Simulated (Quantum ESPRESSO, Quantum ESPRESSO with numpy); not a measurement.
## CdH2 (invented, CdI2 type): |S| of electrons against n = N_ionised, fitted and tested on a withheld row

System: CdH2 (invented, CdI2 type), 1 Cd and 2 H in the cell, space group P-3m1. Cell as run: a = 3.170, b = 3.170, c = 5.156 Å, angles 90.0, 90.0, 120.0°, 3 atoms. From the study “CdH2 (invented, CdI2 type): polar coupling, polarons and model mobilities”.

Method: DFT PBE, scalar-relativistic, plane waves, SG15 norm-conserving pseudopotentials (Quantum ESPRESSO 7.5). Settings shared by all rows: cutoff 60 Ry, fixed occupations. The relaxation-time mobilities include in-scattering, computed again from the inputs after a first pass without it. The continuum model cannot tell whether a carrier traps itself on a few atoms, as holes do in many halides and oxides. Two models stand side by side: the polaron model dresses the carrier and counts polar modes alone, while the relaxation-time model keeps the bare mass and adds acoustic and impurity scattering, so their mobilities need not agree. Hellwarth's formula also reads low where kT is well under the phonon energy, by about 3kT/2ħω. These are closed-form models on parabolic, isotropic bands, good for trends.

Parabolic valleys; elastic rates added, polar scattering with in-scattering (Rode's ladder).

Results; the value marked ? is withheld:

```tsv
n = N_ionised (cm⁻³)	|S| of electrons (μV/K)
1.000e15	1016
1.000e16	818
1.000e17	621
1.000e18	?
1.000e19	238
1.000e20	72
```

Q: What |S| of electrons should the row at n = N_ionised = 1.000e18 cm⁻³ hold? Fit a suitable law to the other rows.

**Law.** For a non-degenerate semiconductor the Seebeck coefficient moves by (k/e) ln 10 = 198 μV/K for each decade of carriers, a straight line in log10 n. Only rows with |S| over 200 μV/K (a picked bound, near the onset of degeneracy) and past any maximum of |S| are used. In symbols, S = c0 + c1 log10 n, with |S| of electrons in μV/K.

**Fit.** Least squares on 4 rows: the means are 16.75 for log10 n and 673.25 for the value; the sums about the means are Sxx = 8.75 and Sxy = -1700.75. So c1 = Sxy/Sxx = -194.37 and c0 = 673.25 − c1 × 16.75 = 3928.97.

```tsv
n = N_ionised (cm⁻³)	log10 n	computed	fit	computed − fit
1.000e15	15	1016	1013.4	2.6
1.000e16	16	818	819.0	-1.0
1.000e17	17	621	624.7	-3.7
1.000e19	19	238	235.9	2.1
```

The slope is -194 μV/K a decade, 98 % of the non-degenerate 198.

**Prediction.** At n = N_ionised = 1.000e18 cm⁻³, log10 n = 18, so the law predicts 430.3 μV/K. The computed value is 428 μV/K, 2.3 below the prediction (0.5 % of it). The row lies between fitted rows, so this is an interpolation. The miss is about equal to the rms residual of the fit, 2.5.

Measured cost of this study's runs, whether or not they are used above (PBE, CdH2, 3 atoms, cutoff 60 Ry), on shared hosts:

| program | run | k-mesh | dense mesh | hardware | runs | wall time |
| --- | --- | --- | --- | --- | --- | --- |
| Quantum ESPRESSO's pw.x | SCF | 6×6×4 | – | 4 MPI ranks of Arm Neoverse V1 | 1 | 4.1 s |
| Quantum ESPRESSO's pw.x | cell relaxation | 9×9×4 | – | 4 MPI ranks of Arm Neoverse V1 | 1 | 1.8 min |
| Quantum ESPRESSO's pw.x | SCF | 9×9×4 | – | 4 MPI ranks of Arm Neoverse V1 | 1 | 6.6 s |
| Quantum ESPRESSO's pw.x | states at fixed density | 18×18×8 | 18×18×8 | 4 MPI ranks of Arm Neoverse V1 | 1 | 28 s |
| Quantum ESPRESSO's pw.x | bands at fixed density | – | – | 4 MPI ranks of Arm Neoverse V1 | 10 | 0.98 to 11 s each |
| Quantum ESPRESSO's pw.x | relaxation of atoms | 9×9×4 | – | 4 MPI ranks of Arm Neoverse V1 | 6 | 22 to 50 s each |
| Quantum ESPRESSO's ph.x | phonons by linear response | 9×9×4 | – | 4 MPI ranks of Arm Neoverse V1 | 1 | 2.6 min |
| Quantum ESPRESSO's dynmat.x | zone-centre modes, IR and Raman | 9×9×4 | – | 1 thread of Arm Neoverse V1 | 3 | 0.45 to 0.46 s each |

Each time is that of one step. Some steps read the files of earlier runs, which need not all be listed here.

[Launcher and loader lines and one remark on files are left out of these logs.]

[Logs are printed without paths, hosts, clocks, repeated set-up lines and the standing remarks that a program may print on its own settings, such as how far it seeks lower states.]

[Hosts, paths, dates, database ids (printed as entryN), source tags and the programs' standing remarks are cut or masked in the printed files.]
